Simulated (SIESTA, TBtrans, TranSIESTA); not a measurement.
# Green-function transport: Ge chain with one bond drawn out by 2.0 Å, part 4 of 4

How does Ge chain with one bond drawn out by 2.0 Å carry current as the voltage rises? The current runs along the third cell vector; the first and last atoms are layers of the leads.

SIESTA 5.4.2, TranSIESTA 5.4.2 and TBtrans 5.4.2; PBE, numerical atomic orbitals (SZP), PseudoDojo norm-conserving files converted to PSML; Green functions with half-infinite leads (the session's first sound run).

So far, transmission at the Fermi level: step 4 (transmission at zero bias, case first run) 0.121; step 6 (bias 0.2 V) 0.121; step 8 (bias 0.4 V) 0.120; step 10 (bias 0.6 V) 0.119.

**11. Transmission and current under bias, bias 0.8 V**

Level of this step: PBE, numerical atomic orbitals (SZP), PseudoDojo norm-conserving files converted to PSML; open system by non-equilibrium Green functions (TBtrans).

The self-consistent run for this step, of the same form as before, is left out; it ended after 9 cycles with 0.024 electron out of balance.

TBT.fdf reads:

```
TS.Voltage 0.8 eV
%block TBT.k
  1 0 0 0.0
  0 1 0 0.0
  0 0 1 0.0
%endblock TBT.k
%block TBT.Contour.line
  from -2.0125 eV to 2.0125 eV
  delta 0.025 eV
  method mid-rule
%endblock TBT.Contour.line
TBT.T.Bulk true
TBT.DOS.Gf true
TBT.T.Eig 3
TBT.Elecs.Eta 0.0001 eV
TBT.DOS.A true
TBT.Current.Orb true
%include DEV.fdf
```

The run is started by

```bash
> OMP_NUM_THREADS=1 mpirun -n 2 tbtrans TBT.fdf > main.tbt0.8.out
```

Output:

```text
[set-up: chosen lines alone; mixer, timer, moment and ruler lines and repeats of a warning are left out throughout]
                           *  WELCOME TO TBtrans  *
reinit: Reading from file TBT.fdf
reinit: System Label: DEV
tbt: Number of transport k-points = 1
tbt: Electronic temperature (reference)             =  300.0000 K
tbt: Voltage                                        =    0.8000 Volts
tbt:           >> Electrodes <<
tbt: >> Left
tbt:   Chemical shift                               =    0.400000 eV
tbt:   Electronic temperature                       =  300.000000 K
[...]
tbt:   Chemical shift                               =   -0.400000 eV
tbt:   Electronic temperature                       =  300.000000 K
tbt:   Electrode self-energy imaginary Eta          =  0.1000E-03 eV
ts:              >> TBtrans contour <<
 Left principal cell is perfect!
 Right principal cell is perfect!
Region (4): [A]-device
  [ 5 -- 8 ]
  [ 1 -- 4 ]
  [ 5 -- 7 ]
  [ 9 -- 12 ]
  [ 6 -- 8 ]
Region (3): [TRI] device region
tbt: [memory] sum of electrode and sparse: 679.695 kB
tbt: Estimated file size of DEV.TBT.nc: 1.590 MB
[...]
Currents (ensure entire Fermi function window):
Left -> Right, V [V] / I [A]: 0.800000     V / 0.356280E-05 A
Left -> Right, V [V] / P [W]: 0.800000     V / -.134261E-05 W
```

Run time: 2.5 s. Hardware: 2 MPI ranks of Arm Neoverse V1, shared host; peak memory 0.19 GiB.

One spin; bias 0.8 V. Transmission against energy, zero at the mean Fermi level:

| energy (eV) | transmission |
| --- | --- |
| -2.000 | 0.0382 |
| -1.900 | 0.0400 |
| -1.800 | 0.0418 |
| -1.700 | 0.0437 |
| -1.600 | 0.0457 |
| -1.500 | 0.0478 |
| -1.400 | 0.0499 |
| -1.300 | 0.0520 |
| -1.200 | 0.0543 |
| -1.100 | 0.0566 |
| -1.000 | 0.0590 |
| -0.900 | 0.0615 |
| -0.800 | 0.0640 |
| -0.700 | 0.0722 |
| -0.600 | 0.0794 |
| -0.500 | 0.0862 |
| -0.400 | 0.0930 |
| -0.300 | 0.0996 |
| -0.200 | 0.106 |
| -0.100 | 0.111 |
| 0.000 | 0.116 |
| 0.100 | 0.121 |
| 0.200 | 0.125 |
| 0.300 | 0.128 |
| 0.400 | 0.132 |
| 0.500 | 0.135 |
| 0.600 | 0.138 |
| 0.700 | 0.142 |
| 0.800 | 0.145 |
| 0.900 | 0.149 |
| 1.000 | 0.153 |
| 1.100 | 0.157 |
| 1.200 | 0.162 |
| 1.300 | 0.166 |
| 1.400 | 0.171 |
| 1.500 | 0.176 |
| 1.600 | 0.181 |
| 1.700 | 0.187 |
| 1.800 | 0.192 |
| 1.900 | 0.198 |
| 2.000 | 0.204 |

The current is 7.13 μA for both spins, so I/V is 0.115 G0. TBtrans prints one spin, half of that.

**12. The open system under bias, bias 1 V**

This step: PBE, numerical atomic orbitals (SZP), PseudoDojo norm-conserving files converted to PSML; open system by non-equilibrium Green functions (TranSIESTA 5.4.2).

The bias moves on to 1 V from the last converged density.

DEV.fdf reads:

```
SystemLabel DEV
NumberOfAtoms 12
NumberOfSpecies 1
%block ChemicalSpeciesLabel
  1 32 Ge
%endblock ChemicalSpeciesLabel
LatticeConstant 1.0 Ang
%block LatticeVectors
  9.000000 0.000000 0.000000
  0.000000 9.000000 0.000000
  0.000000 0.000000 30.200000
%endblock LatticeVectors
AtomicCoordinatesFormat Ang
%block AtomicCoordinatesAndAtomicSpecies
  4.500000 4.500000 1.175000 1
  4.500000 4.500000 3.525000 1
  4.500000 4.500000 5.875000 1
  4.500000 4.500000 8.225000 1
  4.500000 4.500000 10.575000 1
  4.500000 4.500000 12.925000 1
  4.500000 4.500000 17.275000 1
  4.500000 4.500000 19.625000 1
  4.500000 4.500000 21.975000 1
  4.500000 4.500000 24.325000 1
  4.500000 4.500000 26.675000 1
  4.500000 4.500000 29.025000 1
%endblock AtomicCoordinatesAndAtomicSpecies
XC.Functional GGA
XC.Authors PBE
PAO.BasisSize SZP
PAO.EnergyShift 0.01 Ry
PAO.SplitNorm 0.15
Mesh.Cutoff 250 Ry
ElectronicTemperature 300 K
Spin non-polarized
MaxSCFIterations 120
SCF.MustConverge true
SCF.DM.Tolerance 0.002
SCF.H.Tolerance 0.03 eV
TS.SCF.DM.Tolerance 0.0001
TS.SCF.H.Tolerance 3.675e-04 Ry
SCF.Mixer.Method Pulay
SCF.Mixer.Weight 0.1
SCF.Mixer.History 4
WriteMullikenPop 1
%block kgrid.MonkhorstPack
  1 0 0 0.0
  0 1 0 0.0
  0 0 5 0.0
%endblock kgrid.MonkhorstPack
%block TS.Elecs
  Left
  Right
%endblock TS.Elecs
%block TS.Elec.Left
  HS ELEC.TSHS
  DM-init bulk
  chemical-potential Left
  semi-inf-direction -A3
  electrode-position 1
  bulk true
  Eta 0.0001 eV
  Out-of-core true
  tbt.Out-of-core false
%endblock TS.Elec.Left
%block TS.Elec.Right
  HS ELEC.TSHS
  DM-init bulk
  chemical-potential Right
  semi-inf-direction +A3
  electrode-position end -1
  bulk true
  Eta 0.0001 eV
  Out-of-core true
  tbt.Out-of-core false
%endblock TS.Elec.Right
%block TS.ChemPots
  Left
  Right
%endblock TS.ChemPots
%block TS.ChemPot.Left
  mu V/2
  contour.eq
    begin
      C-Left
      T-Left
    end
%endblock TS.ChemPot.Left
%block TS.Contour.C-Left
  part circle
  from -50.0 eV + V/2 to -10 kT + V/2
  points 25
  method g-legendre
%endblock TS.Contour.C-Left
%block TS.Contour.T-Left
  part tail
  from prev to inf
  points 10
  method g-fermi
%endblock TS.Contour.T-Left
%block TS.ChemPot.Right
  mu -V/2
  contour.eq
    begin
      C-Right
      T-Right
    end
%endblock TS.ChemPot.Right
%block TS.Contour.C-Right
  part circle
  from -50.0 eV - V/2 to -10 kT - V/2
  points 25
  method g-legendre
%endblock TS.Contour.C-Right
%block TS.Contour.T-Right
  part tail
  from prev to inf
  points 10
  method g-fermi
%endblock TS.Contour.T-Right
TS.Elecs.Neglect.Principal true
TS.Contours.Eq.Pole 2.5 eV
%block TS.Contours.nEq
  neq
%endblock TS.Contours.nEq
%block TS.Contour.nEq.neq
  part line
  from -|V|/2 - 5 kT to |V|/2 + 5 kT
  delta 0.02 eV
  method mid-rule
%endblock TS.Contour.nEq.neq
SaveElectrostaticPotential true
DM.UseSaveDM true
SolutionMethod transiesta
TS.Voltage 1.0 eV
TS.SCF.dQ.Converge false
TS.Contours.nEq.Eta 0.005 eV
```

The run is started by

```bash
> OMP_NUM_THREADS=1 mpirun -n 2 siesta DEV.fdf > main.scf1.out
```

Output:

```text
[...]
initatomlists: Number of atoms, orbitals, and projectors:     12   168   216
siesta: k-grid: Number of k-points = 3
ts: Voltage                                         =    1.0000 Volts
Attempting to read DM, EDM from TSDE file... Succeeded...
InitMesh: MESH = 90 x 90 x 288 = 2332800
[...]
iscf     Eharris(eV)        E_KS(eV)     FreeEng(eV)     dDmax    Ef(eV) dHmax(eV)
[...]
ts-scf:    6   -33463.069760   -33463.066423   -33463.066423  0.000434 -4.938379  0.010809
ts-q:    55.137    55.202     0.824    55.202     0.812 -0.248E-01
[...]
ts-q:    55.138    55.202     0.824    55.202     0.812 -0.243E-01
ts-scf:    9   -33463.070493   -33463.070104   -33463.070104  0.000033 -4.938379  0.001663
[...]
SCF Convergence by DM+H criterion
max |DM_out - DM_in|         :     0.0000325105
max |H_out - H_in|      (eV) :     0.0016632644
     Q(TS) - Q(dev)          :    -0.0242643324
SCF cycle converged after 9 iterations
Total charge                  [Q]  :    167.97574
Excess charge                [dQ]  : -2.42643E-02
siesta:         Total =  -29125.915324
siesta:         Fermi =      -4.938379
dhscf: Vacuum level (max, mean) =    0.572237   -0.070676 eV
Job completed
```

Run time: 17 s. Hardware: 2 MPI ranks; peak memory 0.66 GiB.

Electrostatic, mean over the points within 1.5 Å of the atoms' projections. Potential energy less that at 0 V, bias 1 V against z:

z (Å), potential energy less that at 0 V, bias 1 V (eV) and a bar from the least value:
```
        0      0.500 ############################
        1      0.492 ############################
        2      0.484 ############################
        3      0.477 ############################
        4      0.470 ############################
        5      0.464 ###########################
        6      0.460 ###########################
        7      0.463 ###########################
        8      0.474 ############################
        9      0.477 ############################
       10      0.487 ############################
       11      0.489 ############################
       12      0.544 ##############################
       13      0.562 ##############################
       14      0.387 #########################
       15      0.036 ################
       16     -0.326 ######
       17     -0.553 
       18     -0.554 
       19     -0.500 #
       20     -0.492 ##
       21     -0.483 ##
       22     -0.479 ##
       23     -0.469 ##
       24     -0.464 ##
       25     -0.467 ##
       26     -0.472 ##
       27     -0.479 ##
       28     -0.486 ##
       29     -0.494 ##
       30     -0.502 #
```

The open region is not held to a fixed charge; it ends 0.024 electron under neutrality, which is small.

**13. Transmission and current under bias, bias 1 V**

This step: PBE, numerical atomic orbitals (SZP), PseudoDojo norm-conserving files converted to PSML; open system by non-equilibrium Green functions (TBtrans 5.4.2).

TBT.fdf, as its differences from that of step 11:

```diff
@@ -1,2 +1,2 @@
-TS.Voltage 0.8 eV
+TS.Voltage 1.0 eV
 %block TBT.k
```

The run is started by

```bash
> OMP_NUM_THREADS=1 mpirun -n 2 tbtrans TBT.fdf > main.tbt1.out
```

Output:

```text
[set-up: chosen lines alone; mixer, timer, moment and ruler lines and repeats of a warning are left out throughout]
                           *  WELCOME TO TBtrans  *
reinit: Reading from file TBT.fdf
reinit: System Label: DEV
tbt: Number of transport k-points = 1
tbt: Electronic temperature (reference)             =  300.0000 K
tbt: Voltage                                        =    1.0000 Volts
tbt:           >> Electrodes <<
tbt: >> Left
tbt:   Chemical shift                               =    0.500000 eV
tbt:   Electronic temperature                       =  300.000000 K
[...]
tbt:   Chemical shift                               =   -0.500000 eV
tbt:   Electronic temperature                       =  300.000000 K
tbt:   Electrode self-energy imaginary Eta          =  0.1000E-03 eV
ts:              >> TBtrans contour <<
 Left principal cell is perfect!
 Right principal cell is perfect!
Region (4): [A]-device
  [ 5 -- 8 ]
  [ 1 -- 4 ]
  [ 5 -- 7 ]
  [ 9 -- 12 ]
  [ 6 -- 8 ]
Region (3): [TRI] device region
tbt: [memory] sum of electrode and sparse: 679.695 kB
tbt: Estimated file size of DEV.TBT.nc: 1.590 MB
[...]
Currents (ensure entire Fermi function window):
Left -> Right, V [V] / I [A]:  1.00000     V / 0.433988E-05 A
Left -> Right, V [V] / P [W]:  1.00000     V / -.199562E-05 W
```

Elapsed: 2.5 s, on 2 MPI ranks; peak memory 0.2 GiB.

One spin; bias 1 V. The transmission by energy, zero at the mean Fermi level:

| energy (eV) | transmission |
| --- | --- |
| -2.000 | 0.0381 |
| -1.900 | 0.0400 |
| -1.800 | 0.0418 |
| -1.700 | 0.0437 |
| -1.600 | 0.0457 |
| -1.500 | 0.0478 |
| -1.400 | 0.0499 |
| -1.300 | 0.0520 |
| -1.200 | 0.0543 |
| -1.100 | 0.0566 |
| -1.000 | 0.0590 |
| -0.900 | 0.0615 |
| -0.800 | 0.0640 |
| -0.700 | 0.0666 |
| -0.600 | 0.0755 |
| -0.500 | 0.0827 |
| -0.400 | 0.0894 |
| -0.300 | 0.0959 |
| -0.200 | 0.102 |
| -0.100 | 0.108 |
| 0.000 | 0.114 |
| 0.100 | 0.119 |
| 0.200 | 0.124 |
| 0.300 | 0.128 |
| 0.400 | 0.131 |
| 0.500 | 0.135 |
| 0.600 | 0.139 |
| 0.700 | 0.142 |
| 0.800 | 0.146 |
| 0.900 | 0.150 |
| 1.000 | 0.154 |
| 1.100 | 0.158 |
| 1.200 | 0.162 |
| 1.300 | 0.167 |
| 1.400 | 0.172 |
| 1.500 | 0.177 |
| 1.600 | 0.182 |
| 1.700 | 0.188 |
| 1.800 | 0.193 |
| 1.900 | 0.199 |
| 2.000 | 0.205 |

The current is 8.68 μA for both spins, so I/V is 0.112 G0. TBtrans prints one spin, half of that.

**14. The series together**

The runs compared:

| bias (V) | current (A, both spins) |
| --- | --- |
| 0.2 | 1.87e-6 |
| 0.4 | 3.71e-6 |
| 0.6 | 5.47e-6 |
| 0.8 | 7.13e-6 |
| 1 | 8.68e-6 |

The runs together. Table of transmission by energy, zero at the mean Fermi level:

| energy (eV) | 0.2 | 0.4 | 0.6 | 0.8 | 1 |
| --- | --- | --- | --- | --- | --- |
| -2.0000 | 0.0383 | 0.0383 | 0.0382 | 0.0382 | 0.0381 |
| -1.7500 | 0.0428 | 0.0428 | 0.0428 | 0.0428 | 0.0428 |
| -1.5000 | 0.0477 | 0.0477 | 0.0478 | 0.0478 | 0.0478 |
| -1.2500 | 0.0531 | 0.0531 | 0.0532 | 0.0532 | 0.0532 |
| -1.0000 | 0.0607 | 0.0590 | 0.0590 | 0.0590 | 0.0590 |
| -0.7500 | 0.0749 | 0.0739 | 0.0720 | 0.0671 | 0.0653 |
| -0.5000 | 0.0938 | 0.0920 | 0.0894 | 0.0862 | 0.0827 |
| -0.2500 | 0.111 | 0.109 | 0.106 | 0.103 | 0.0991 |
| 0.0000 | 0.121 | 0.120 | 0.119 | 0.116 | 0.114 |
| 0.2500 | 0.128 | 0.128 | 0.127 | 0.127 | 0.126 |
| 0.5000 | 0.135 | 0.135 | 0.135 | 0.135 | 0.135 |
| 0.7500 | 0.143 | 0.143 | 0.143 | 0.144 | 0.144 |
| 1.0000 | 0.152 | 0.152 | 0.153 | 0.153 | 0.154 |
| 1.2500 | 0.163 | 0.163 | 0.163 | 0.164 | 0.165 |
| 1.5000 | 0.175 | 0.175 | 0.175 | 0.176 | 0.177 |
| 1.7500 | 0.188 | 0.189 | 0.189 | 0.190 | 0.190 |
| 2.0000 | 0.203 | 0.203 | 0.204 | 0.204 | 0.205 |

**15. Current against voltage**

This step: PBE, numerical atomic orbitals (SZP), PseudoDojo norm-conserving files converted to PSML; open system by non-equilibrium Green functions (SIESTA post-processed).

The currents of all voltages are gathered, beside the estimate that a fixed zero-bias T(E) would give.

Current through one cell, both spins against bias:

| bias (V) | self-consistent (μA) | from the zero-bias transmission (μA) |
| --- | --- | --- |
| 0.000 | 0 | 0 |
| 0.200 | 1.87 | 1.88 |
| 0.400 | 3.71 | 3.74 |
| 0.600 | 5.47 | 5.60 |
| 0.800 | 7.13 | 7.42 |
| 1.000 | 8.68 | 9.21 |

**16. Self-consistent junction, 0 V: eta = 0.01**

This step: PBE, numerical atomic orbitals (SZP), PseudoDojo norm-conserving files converted to PSML; open system by non-equilibrium Green functions (TranSIESTA 5.4.2).

Changed here: eta 0.01 eV. The broadening keeps the self-energies finite; too much of it smears T(E).

DEV.fdf, as its differences from that of step 12:

```diff
@@ -35,3 +35,3 @@
 Spin non-polarized
-MaxSCFIterations 120
+MaxSCFIterations 200
 SCF.MustConverge true
@@ -40,6 +40,6 @@
 TS.SCF.DM.Tolerance 0.0001
-TS.SCF.H.Tolerance 3.675e-04 Ry
+TS.SCF.H.Tolerance 2.205e-04 Ry
 SCF.Mixer.Method Pulay
 SCF.Mixer.Weight 0.1
-SCF.Mixer.History 4
+SCF.Mixer.History 10
 WriteMullikenPop 1
@@ -61,3 +61,3 @@
   bulk true
-  Eta 0.0001 eV
+  Eta 0.01 eV
   Out-of-core true
@@ -72,3 +72,3 @@
   bulk true
-  Eta 0.0001 eV
+  Eta 0.01 eV
   Out-of-core true
@@ -134,3 +134,3 @@
 SolutionMethod transiesta
-TS.Voltage 1.0 eV
+TS.Voltage 0 eV
 TS.SCF.dQ.Converge false
```

The run is started by

```bash
> OMP_NUM_THREADS=1 mpirun -n 2 siesta DEV.fdf > main.v0.scf0.out
```

Output:

```text
[...]
initatomlists: Number of atoms, orbitals, and projectors:     12   168   216
siesta: k-grid: Number of k-points = 3
ts: Voltage                                         =    0.0000 Volts
Attempting to read DM, EDM from TSDE file... Failed...
Attempting to read DM from file... Failed...
InitMesh: MESH = 90 x 90 x 288 = 2332800
[...]
iscf     Eharris(eV)        E_KS(eV)     FreeEng(eV)     dDmax    Ef(eV) dHmax(eV)
[...]
ts-scf:   12   -33463.128708   -33463.108468   -33463.108468  0.000459 -4.938379  0.018286
[...]
ts-q:    55.136    55.202     0.819    55.202     0.819 -0.242E-01
ts-scf:   15   -33463.123714   -33463.120735   -33463.120735  0.000065 -4.938379  0.000050
[...]
SCF Convergence by DM+H criterion
max |DM_out - DM_in|         :     0.0000650354
max |H_out - H_in|      (eV) :     0.0000504229
     Q(TS) - Q(dev)          :    -0.0241565671
SCF cycle converged after 15 iterations
Total charge                  [Q]  :    167.97584
Excess charge                [dQ]  : -2.41566E-02
siesta:         Total =  -29125.965955
siesta:         Fermi =      -4.938379
dhscf: Vacuum level (max, mean) =    0.072237   -0.070687 eV
Job completed
```

It took 49 s on 2 MPI ranks; peak memory 0.65 GiB.

Numbers from this step:

```yaml
excess_charge_of_the_open_region: -0.0242 e
```

The open region is not held to a fixed charge; it ends 0.024 electron under neutrality, which is small.

**17. T(E) at 0 V: eta = 0.01**

This step: PBE, numerical atomic orbitals (SZP), PseudoDojo norm-conserving files converted to PSML; open system by non-equilibrium Green functions (TBtrans 5.4.2).

TBT.fdf, as its differences from that of step 13:

```diff
@@ -1,2 +1,2 @@
-TS.Voltage 1.0 eV
+TS.Voltage 0 eV
 %block TBT.k
@@ -14,3 +14,3 @@
 TBT.T.Eig 3
-TBT.Elecs.Eta 0.0001 eV
+TBT.Elecs.Eta 0.01 eV
 TBT.DOS.A true
```

The run is started by

```bash
> OMP_NUM_THREADS=1 mpirun -n 2 tbtrans TBT.fdf > main.v0.tbt0.out
```

Output:

```text
[set-up: chosen lines alone; mixer, timer, moment and ruler lines and repeats of a warning are left out throughout]
                           *  WELCOME TO TBtrans  *
reinit: Reading from file TBT.fdf
reinit: System Label: DEV
tbt: Number of transport k-points = 1
tbt: Electronic temperature (reference)             =  300.0000 K
tbt: No applied bias
tbt:           >> Electrodes <<
tbt: >> Left
tbt:   Chemical shift                               =    0.000000 eV
tbt:   Electronic temperature                       =  300.000000 K
[...]
tbt:   Chemical shift                               =    0.000000 eV
tbt:   Electronic temperature                       =  300.000000 K
tbt:   Electrode self-energy imaginary Eta          =  0.1000E-01 eV
ts:              >> TBtrans contour <<
 Left principal cell is perfect!
 Right principal cell is perfect!
Region (4): [A]-device
  [ 5 -- 8 ]
  [ 1 -- 4 ]
  [ 5 -- 7 ]
  [ 9 -- 12 ]
  [ 6 -- 8 ]
Region (3): [TRI] device region
tbt: [memory] sum of electrode and sparse: 679.695 kB
tbt: Estimated file size of DEV.TBT.nc: 1.590 MB
[...]
Currents (ensure entire Fermi function window):
Left -> Right, V [V] / I [A]:  0.00000     V /  0.00000     A
Left -> Right, V [V] / P [W]:  0.00000     V /  0.00000     W
```

Wall time 2.3 s (2 MPI ranks); peak memory 0.2 GiB.

Numbers from this step:

```
transmission at the Fermi level : 0.1206
open channels of the lead       : 2.903
conductance                     : 0.1206 G₀
thermopower                     : -1.842 μV/K
```

One spin. Table of transmission by energy, zero at the Fermi level:

| energy (eV) | transmission |
| --- | --- |
| -2.000 | 0.0382 |
| -1.900 | 0.0400 |
| -1.800 | 0.0418 |
| -1.700 | 0.0437 |
| -1.600 | 0.0457 |
| -1.500 | 0.0477 |
| -1.400 | 0.0498 |
| -1.300 | 0.0520 |
| -1.200 | 0.0542 |
| -1.100 | 0.0570 |
| -1.000 | 0.0610 |
| -0.900 | 0.0658 |
| -0.800 | 0.0717 |
| -0.700 | 0.0787 |
| -0.600 | 0.0865 |
| -0.500 | 0.0945 |
| -0.400 | 0.102 |
| -0.300 | 0.108 |
| -0.200 | 0.113 |
| -0.100 | 0.117 |
| 0.000 | 0.121 |
| 0.100 | 0.123 |
| 0.200 | 0.126 |
| 0.300 | 0.129 |
| 0.400 | 0.131 |
| 0.500 | 0.134 |
| 0.600 | 0.137 |
| 0.700 | 0.140 |
| 0.800 | 0.144 |
| 0.900 | 0.147 |
| 1.000 | 0.151 |
| 1.100 | 0.156 |
| 1.200 | 0.160 |
| 1.300 | 0.165 |
| 1.400 | 0.169 |
| 1.500 | 0.174 |
| 1.600 | 0.180 |
| 1.700 | 0.185 |
| 1.800 | 0.191 |
| 1.900 | 0.197 |
| 2.000 | 0.203 |

The conductance is 0.121 G0, within 0.5 % of that of the case first run. The largest eigenchannels at the Fermi level pass 0.087, 0.017 and 0.017. The thermopower is negative, since T(E) rises through the Fermi level. By hand: Mott's formula S = −(π²k²T/3e) d ln T/dE has the factor 7.33 µV/K × eV at 300 K; T(−0.05 eV) = 0.1191 and T(+0.05 eV) = 0.1221 give a slope of 0.248 per eV and S ≈ -1.82 µV/K, against -1.84 from the full integral.

**18. The I-V curve**

This step: PBE, numerical atomic orbitals (SZP), PseudoDojo norm-conserving files converted to PSML; open system by non-equilibrium Green functions (SIESTA post-processed).

The run finished with changed settings (eta = 0.01); it serves as a test.

**19. Results**

| Property | Result |
| --- | --- |
| conductance, first run | 0.121 G₀ |
| conductance, eta 0.01 eV, no harm here | 0.121 G₀ |
| current at 1 V, first run | 8.68 μA |

The junction conducts 0.121 G0 at zero bias and carries 8.68 μA at 1 V. In the case first run the junction passes 4.0 % of what the lead's channels allow. At 1 V the self-consistent current is 0.94 times what the zero-bias transmission gives. The geometry stands as built, unrelaxed; at zero bias the first case bears forces up to 0.86 eV/Å on atoms away from the electrode layers. The leads are evenly spaced chains of single atoms, an idealisation: real ones can dimerise or buckle, and some carry moments. Of the session's 22 records, 6 are not shown: repeated electrode runs and relaxations, cycles of the same form as earlier ones, some side tests of settings, or summaries that rest on unsound runs.

[Logs are printed without paths, hosts, clocks, repeated set-up lines and the standing remarks that a program may print on its own settings, such as how far it seeks lower states.]

[Hosts, paths, dates, database ids (printed as entryN), source tags and the programs' standing remarks are cut or masked in the printed files.]

[The hand estimate by Mott's formula is printed only where it lies within 25 % of the full integral.]
